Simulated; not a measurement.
# Simulated STM of Pt(110)-(3x1)-Sn surface alloy

Wanted: filled- and empty-state images of Pt(110)-(3x1)-Sn surface alloy.

Calculated with an electronic-structure code; plane-wave DFT, r2SCAN, built-in PAW, in the first sound run; inputs show where later runs differ.

Report form: the programs' logs are mostly left out.

### 1. The structure

The cell holds 15 atoms: 14 Pt and 1 Sn. Cell: a = 3.920 Å, b = 8.316 Å, c = 22.892 Å, α = 90.0°, β = 90.0°, γ = 90.0°. Vacuum lies along c.

### 2. Relaxation

The structure is relaxed first, because levels and dipoles at a surface follow the positions of the outer atoms.

input.yaml

```yaml
crystal:
  lattice:
    - [3.92, 0.0, 0.0]
    - [0.0, 8.3155757468, 0.0]
    - [0.0, 0.0, 22.8917171645]
  atoms:
    - { symbol: Pt, position: [0.0, 0.0, 0.3713133418] }
    - { symbol: Pt, position: [0.0, 0.33333333, 0.3713133418] }
    - { symbol: Pt, position: [0.0, 0.66666667, 0.3713133418] }
    - { symbol: Pt, position: [0.5, 0.16666667, 0.4318561696] }
    - { symbol: Pt, position: [0.5, 0.5, 0.4318561696] }
    - { symbol: Pt, position: [0.5, 0.83333333, 0.4318561696] }
    - { symbol: Pt, position: [0.0, 0.0, 0.4923989975] }
    - { symbol: Pt, position: [0.0, 0.33333333, 0.4923989975] }
    - { symbol: Pt, position: [0.0, 0.66666667, 0.4923989975] }
    - { symbol: Pt, position: [0.5, 0.16666667, 0.5529418253] }
    - { symbol: Pt, position: [0.5, 0.5, 0.5529418253] }
    - { symbol: Pt, position: [0.5, 0.83333333, 0.5529418253] }
    - { symbol: Pt, position: [0.0, 0.0, 0.6134846531] }
    - { symbol: Pt, position: [0.0, 0.33333333, 0.6134846531] }
    - { symbol: Sn, position: [0.0, 0.66666667, 0.6286866582] }
kpoints:
  mp_grid: { grid: [7, 4, 1] }
hamiltonian:
  xc: r2scan
scf:
  occupations: { method: fermi_dirac, width: 0.1 }
  convergence: { dr2_threshold: 1.0e-08 }
efield:
  axis: 3
  dipole_correction: true
  ramp_position: 0.97
  ramp_width: 0.06
relax:
  f_tol: 0.015
  max_steps: 90
  constraints: [{ sites: [0, 1, 2, 3, 4, 5] }]
output:
  write_potential: true
  write_density: true
  volumetric_format: npy
```

Run with:

```sh
> dft run input.yaml --threads 8 --pin off --max-ram 12288MiB --backend cpu --events-out ev --progress --plain --runs-dir out
```

Elapsed: 3.7 min, on 8 threads of Intel Xeon 6975P-C (Granite Rapids), shared host; peak memory 7.1 GiB.

Relaxation path:

```tsv
step	energy less that of the first step (eV)	largest force component (eV/Å)
1	0.0000	1.3719
2	-0.3700	0.6166
3	-0.4441	0.0571
4	-0.4445	0.0118
```

Forces are held to the 4 operations that the run works with; a distortion that breaks them can't arise in this run.

The atoms that moved most (Å):

```tsv
atom	dx	dy	dz	length
Sn15	0.000	0.000	-0.145	0.145
Pt11	0.000	0.022	0.138	0.139
Pt12	0.000	-0.022	0.138	0.139
Pt10	0.000	0.000	0.130	0.130
Pt14	0.000	0.021	-0.083	0.086
Pt13	0.000	-0.021	-0.083	0.086
Pt9	0.000	0.000	0.070	0.070
Pt7	0.000	0.012	-0.027	0.030
```

The relaxed structure:

```cif
data_structure
_symmetry_space_group_name_H-M 'P 1'
_symmetry_Int_Tables_number 1
_cell_length_a 3.9200
_cell_length_b 8.3156
_cell_length_c 22.8917
_cell_angle_alpha 90.000
_cell_angle_beta 90.000
_cell_angle_gamma 90.000
_cell_volume 746.20
loop_
_atom_site_label
_atom_site_type_symbol
_atom_site_fract_x
_atom_site_fract_y
_atom_site_fract_z
_atom_site_occupancy
Pt1 Pt 0.00000 0.00000 0.37131 1
Pt2 Pt 0.00000 0.33333 0.37131 1
Pt3 Pt 0.00000 0.66667 0.37131 1
Pt4 Pt 0.50000 0.16667 0.43186 1
Pt5 Pt 0.50000 0.50000 0.43186 1
Pt6 Pt 0.50000 0.83333 0.43186 1
Pt7 Pt 0.00000 0.00144 0.49121 1
Pt8 Pt 0.00000 0.33189 0.49121 1
Pt9 Pt 0.00000 0.66667 0.49546 1
Pt10 Pt 0.50000 0.16667 0.55862 1
Pt11 Pt 0.50000 0.50262 0.55895 1
Pt12 Pt 0.50000 0.83071 0.55895 1
Pt13 Pt 0.00000 0.99745 0.60984 1
Pt14 Pt 0.00000 0.33588 0.60984 1
Sn15 Sn 0.00000 0.66667 0.62235 1
```

This step gave:

```
energy at zero smearing        : -181547.6313 eV
work function, upper face      : 4.868 eV
work function, lower face      : 5.308 eV
dipole along the normal        : 0.07927 e·Å
step between the vacuum levels : -0.4400 eV
```

The relaxation took 4 steps and lowered the energy by 0.44 eV; the largest force on the free atoms ends at 0.012 eV/Å.

The work function of the upper face is 4.87 eV.

### 3. Images and spectra

This step: plane-wave DFT, r2SCAN, built-in PAW; Tersoff-Hamann images.

In the Tersoff-Hamann model the current follows the density of the states between the Fermi level and the bias, at the tip's place. That density is a faint tail, so the mesh is dense, empty bands are added and converged tightly, and narrow windows give the spectrum.

input.yaml

```yaml
crystal:
  lattice:
    - [3.92, 0.0, 0.0]
    - [0.0, 8.3155757468, 0.0]
    - [0.0, 0.0, 22.8917171645]
  atoms:
    - { symbol: Pt, position: [0.0, 1.7e-09, 0.3713133418] }
    - { symbol: Pt, position: [0.0, 0.3333333317, 0.3713133418] }
    - { symbol: Pt, position: [0.0, 0.6666666667, 0.3713133418] }
    - { symbol: Pt, position: [0.5, 0.1666666667, 0.4318561696] }
    - { symbol: Pt, position: [0.5, 0.5000000017, 0.4318561696] }
    - { symbol: Pt, position: [0.5, 0.8333333317, 0.4318561696] }
    - { symbol: Pt, position: [0.0, 0.0014398969, 0.4912140726] }
    - { symbol: Pt, position: [0.0, 0.3318934364, 0.4912140726] }
    - { symbol: Pt, position: [0.0, 0.6666666667, 0.4954601268] }
    - { symbol: Pt, position: [0.5, 0.1666666667, 0.5586194127] }
    - { symbol: Pt, position: [0.5, 0.5026236882, 0.5589526115] }
    - { symbol: Pt, position: [0.5, 0.8307096451, 0.5589526115] }
    - { symbol: Pt, position: [0.0, -0.0025511772, 0.6098446208] }
    - { symbol: Pt, position: [0.0, 0.3358845106, 0.6098446208] }
    - { symbol: Sn, position: [0.0, 0.6666666667, 0.6223543136] }
kpoints:
  mp_grid: { grid: [16, 8, 1] }
hamiltonian:
  xc: r2scan
scf:
  occupations: { method: fermi_dirac, width: 0.05 }
  convergence: { dr2_threshold: 1.0e-09 }
  n_extra_bands: 30
efield:
  axis: 3
  dipole_correction: true
  ramp_position: 0.97
  ramp_width: 0.06
output:
  band_densities:
    - { e_range: [-0.2, 0] }
    - { e_range: [-0.7, 0] }
    - { e_range: [-1.5, 0] }
    - { e_range: [0, 0.2] }
    - { e_range: [0, 0.7] }
    - { e_range: [0, 1.5] }
    - { e_range: [-2.0, -1.8] }
    - { e_range: [-1.8, -1.6] }
    - { e_range: [-1.6, -1.4] }
    - { e_range: [-1.4, -1.2] }
    - { e_range: [-1.2, -1.0] }
    - { e_range: [-1.0, -0.8] }
    - { e_range: [-0.8, -0.6] }
    - { e_range: [-0.6, -0.4] }
    - { e_range: [-0.4, -0.2] }
    - { e_range: [0.2, 0.4] }
    - { e_range: [0.4, 0.6] }
    - { e_range: [0.6, 0.8] }
    - { e_range: [0.8, 1.0] }
    - { e_range: [1.0, 1.2] }
    - { e_range: [1.2, 1.4] }
    - { e_range: [1.4, 1.6] }
    - { e_range: [1.6, 1.8] }
    - { e_range: [1.8, 2.0] }
  band_residual_tolerance: 0.0001
  dos: { projected: true, e_range: [-5, 4] }
  write_potential: true
  write_density: true
  volumetric_format: npy
```

Elapsed: 4.7 min, on 8 threads; peak memory 8.9 GiB; 35 min of CPU time.

Numbers from this step:

```
energy at zero smearing        : -181547.6246 eV
work function, upper face      : 4.875 eV
work function, lower face      : 5.322 eV
dipole along the normal        : 0.08051 e·Å
decay constant at -0.2 V       : 1.256 Å⁻¹
decay constant at -0.7 V       : 1.249 Å⁻¹
decay constant at -1.5 V       : 1.279 Å⁻¹
decay constant at +0.2 V       : 1.192 Å⁻¹
decay constant at +0.7 V       : 1.201 Å⁻¹
decay constant at +1.5 V       : 1.110 Å⁻¹
step between the vacuum levels : -0.4469 eV
```

Tip height over the top atom over a1 and a2. Constant current at the density 3.478e-06 e/Å^3, sample bias +0.2 V.

Values in Å, 12 rows by 16 columns, each cell a mean:
```
4.10 4.10 4.08 4.07 4.04 4.02 3.99 3.98 3.98 3.99 4.00 4.03 4.05 4.08 4.09 4.10
4.05 4.04 4.03 4.01 3.98 3.95 3.92 3.91 3.90 3.91 3.93 3.96 3.99 4.02 4.04 4.05
4.00 3.99 3.97 3.95 3.91 3.87 3.84 3.81 3.81 3.82 3.85 3.89 3.93 3.96 3.98 4.00
3.99 3.98 3.96 3.92 3.88 3.83 3.78 3.75 3.75 3.77 3.80 3.85 3.90 3.94 3.97 3.99
3.99 3.98 3.96 3.92 3.88 3.83 3.79 3.75 3.75 3.77 3.81 3.85 3.90 3.94 3.97 3.99
4.00 3.99 3.97 3.95 3.91 3.87 3.84 3.82 3.81 3.82 3.85 3.89 3.93 3.96 3.98 4.00
4.06 4.05 4.03 4.01 3.99 3.96 3.93 3.91 3.91 3.92 3.94 3.97 4.00 4.02 4.04 4.05
4.11 4.10 4.09 4.07 4.04 4.02 4.00 3.98 3.98 3.99 4.01 4.03 4.06 4.08 4.09 4.11
4.12 4.11 4.10 4.08 4.06 4.04 4.02 4.01 4.01 4.01 4.03 4.05 4.07 4.09 4.11 4.11
4.11 4.10 4.09 4.07 4.06 4.04 4.02 4.01 4.01 4.02 4.03 4.05 4.07 4.08 4.10 4.10
4.11 4.11 4.09 4.08 4.06 4.04 4.02 4.01 4.01 4.02 4.03 4.05 4.07 4.09 4.10 4.11
4.12 4.11 4.10 4.08 4.06 4.04 4.02 4.01 4.00 4.01 4.03 4.05 4.07 4.09 4.11 4.12
```
Columns: a1 from 0 to 0.967; rows upwards: a2 from 0 to 0.984.

Tip height over the top atom over a1 and a2. Constant current at the density 1.167e-05 e/Å^3, sample bias -0.7 V.

Ten even steps from '_' (3.64 Å) to '@' (4.27 Å):
```
++++++++++======------::::::::::::::::::------======++++++++
******++++++++======--------::::::--------======++++++++****
**************++++++======----------======++++++************
############******++++++++==========++++++++******##########
%%%%%%%%%%%%######******++++++++++++++******######%%%%%%%%%%
@@@@@@@@@@%%%%%%######******************######%%%%%%@@@@@@@@
@@@@@@@@@@@@%%%%%%%%######**********######%%%%%%%%@@@@@@@@@@
@@@@@@@@@@@@@@%%%%%%######**********######%%%%%%@@@@@@@@@@@@
@@@@@@@@@@@@%%%%%%######**************######%%%%%%@@@@@@@@@@
@@@@@@%%%%%%%%######********++++++********######%%%%%%%%@@@@
%%%%%%%%########******++++++++++++++++++******########%%%%%%
##########******++++++==================++++++******########
**********++++++++======--------------======++++++++********
++++++++++++======--------::::::::::--------======++++++++++
++++++========------::::::::......::::::::------========++++
==========------::::::..................::::::------========
------------::::::......______________......::::::----------
--------::::::::......__________________......::::::::------
--------::::::::......__________________......::::::::------
------------::::::......______________......::::::----------
==========------::::::..................::::::------========
++++++==========----::::::::......::::::::----==========++++
```
Columns: a1 from 0 to 0.967; rows upwards: a2 from 0 to 0.984.

Tip height over the top atom over a1 and a2. Constant current at the density 7.543e-04 e/Å^3, sample bias -1.5 V.

Ten even steps from '0' (1.95 Å) to '9' (2.90 Å):
```
666666555443322222334455566666
666666555443322222334455566666
666666554433222122233445566666
777766655433221112233455666777
888877765543322222334556777888
999888776654433233445667788899
999998887665443334456678889999
999999887765543334556778899999
999998877665433333456677889999
888887776554332223345567778888
777776665443221112234456667777
776666554433221112233445566667
666666554433222222233445566666
666666555443322222334455566666
666666554443322222334445566666
666655544433221112233444555666
555554443322110001122334445555
544444333211000000011233344444
554444333221000000012233344445
555554443322111011122334445555
666655544433221112233444555666
666666554443322222334445566666
```
Columns: a1 from 0 to 0.967; rows upwards: a2 from 0 to 0.984.

Tip height over the top atom over a1 and a2. Constant current at the density 1.684e-05 e/Å^3, sample bias -1.5 V.

Ten even steps from '_' (3.66 Å) to '@' (4.27 Å):
```
++++++++++======------::::::::::::::::::------======++++++++
******++++++++======--------::::::--------======++++++++****
**************++++======--------------======++++************
############******++++==================++++******##########
%%%%%%%%%%######******++++++======++++++******######%%%%%%%%
@@@@@@@@%%%%%%%%####******++++++++++******####%%%%%%%%@@@@@@
@@@@@@@@@@@@%%%%%%####******++++++******####%%%%%%@@@@@@@@@@
@@@@@@@@@@@@%%%%%%####******************####%%%%%%@@@@@@@@@@
@@@@@@@@@@%%%%%%######******++++++******######%%%%%%@@@@@@@@
@@@@@@%%%%%%%%####******++++++++++++++******####%%%%%%%%@@@@
%%%%%%%%######******++++++==========++++++******######%%%%%%
########********++++========------========++++********######
**********++++++++====------------------====++++++++********
++++++++++++++====--------::::::::::--------====++++++++++++
++++++++========----::::::::......::::::::----========++++++
==========--------::::..................::::--------========
==------------::::......______________......::::------------
----------::::::......__________________......::::::--------
----------::::::......__________________......::::::--------
====----------::::::....______________....::::::----------==
============------::::::..............::::::------==========
++++++++========------::::::::..::::::::------========++++++
```
Columns: a1 from 0 to 0.967; rows upwards: a2 from 0 to 0.984.

Density over a1 and a2. Constant height 4 Å over the top atom, sample bias +1.5 V.

Ten even steps from '_' (2.22 × 1e-5 e/Å³) to '@' (8.36 × 1e-5 e/Å³):
```
..................__________________________................
::::::::..............__________________..............::::::
::::::::::::::::..............................::::::::::::::
========--------::::::::::..........::::::::::--------======
******++++++======--------::::::::::--------======++++++****
%%%%########****++++======----------======++++****########%%
@@@@@@@@%%%%####****++++==============++++****####%%%%@@@@@@
@@@@@@@@@@%%%%##****++++++==========++++++****##%%%%@@@@@@@@
@@@@%%%%%%####****++++++==============++++++****####%%%%%%@@
######******++++++====------------------====++++++******####
++++++++======--------::::::::::::::::::--------======++++++
------------::::::::::..................::::::::::----------
::::::::::::..............__________..............::::::::::
....................______________________..................
................______________________________..............
............______________________________________..........
..........__________________________________________........
........______________________________________________......
........______________________________________________......
..........__________________________________________........
............______________________________________..........
................______________________________..............
```
Columns: a1 from 0 to 0.967; rows upwards: a2 from 0 to 0.984.

Table of local density of states 4 A over the top atom by energy, zero at the Fermi level; values in e/(Å³ eV):

```tsv
energy (eV)	mean over the cell	over Sn (atom 15)	over Pt (atom 13)
-1.90	4.6e-6	9.3e-6	4.0e-6
-1.70	4.8e-6	8.3e-6	4.9e-6
-1.50	5.8e-6	8.0e-6	6.5e-6
-1.30	6.9e-6	8.2e-6	9.0e-6
-1.10	4.9e-6	9.1e-6	6.2e-6
-0.90	5.9e-6	1.7e-5	5.1e-6
-0.70	1.2e-5	2.9e-5	9.4e-6
-0.50	1.1e-5	2.3e-5	7.7e-6
-0.30	2.7e-5	6.6e-5	2.2e-5
-0.10	1.4e-5	2.0e-5	1.9e-5
0.10	1.7e-5	1.7e-5	2.3e-5
0.30	2.0e-5	1.6e-5	2.9e-5
0.50	1.7e-5	2.3e-5	2.1e-5
0.70	1.3e-5	2.7e-5	1.2e-5
0.90	1.2e-5	3.9e-5	7.5e-6
1.10	3.5e-5	9.8e-5	1.8e-5
1.30	5.9e-5	1.4e-4	3.5e-5
1.50	5.5e-5	1.1e-4	4.5e-5
1.70	3.1e-5	5.0e-5	3.2e-5
1.90	6.6e-5	9.4e-5	6.6e-5
```

States from 0 to 0.7 eV. Table of planar mean of the window's density by height over the top atom:

```tsv
height over the top atom (Å)	planar mean of the window's density (e/Å³)
1.50	0.00347
1.75	0.00208
2.00	0.00121
2.25	7.0e-4
2.50	3.9e-4
2.75	2.2e-4
3.00	1.2e-4
3.25	6.8e-5
3.50	3.7e-5
3.75	2.0e-5
4.00	1.1e-5
4.25	6.1e-6
4.50	3.4e-6
4.75	1.8e-6
5.00	1.0e-6
5.25	5.5e-7
5.50	3.0e-7
5.75	1.7e-7
6.00	9.1e-8
6.25	5.0e-8
6.50	2.8e-8
6.75	1.5e-8
7.00	8.6e-9
```

Projected DOS per atom over height of the atomic layer and energy from the Fermi level. Layers: Pt3 Pt3 Pt3 Pt3 SnPt2 from below.

Ten even steps from '0' (0.16 states/eV) to '9' (2.39 states/eV), each cell a mean:
```
00000
00000
00000
00000
00000
00000
00001
00001
11111
76533
96545
95366
75464
85554
74545
83445
65665
86754
65664
57464
58585
14353
```
Columns: height of the atomic layer (Å) from 8.5 to 14.1 (not evenly spaced); rows upwards: energy from the Fermi level (eV) from -4.97 to 3.92.

[end of part 1 of 2]

[Logs are printed without paths, hosts, clocks, repeated set-up lines and the standing remarks that a program may print on its own settings, such as how far it seeks lower states.]

[Hosts, paths, dates, database ids (printed as entryN), source tags and the programs' standing remarks are cut or masked in the printed files.]
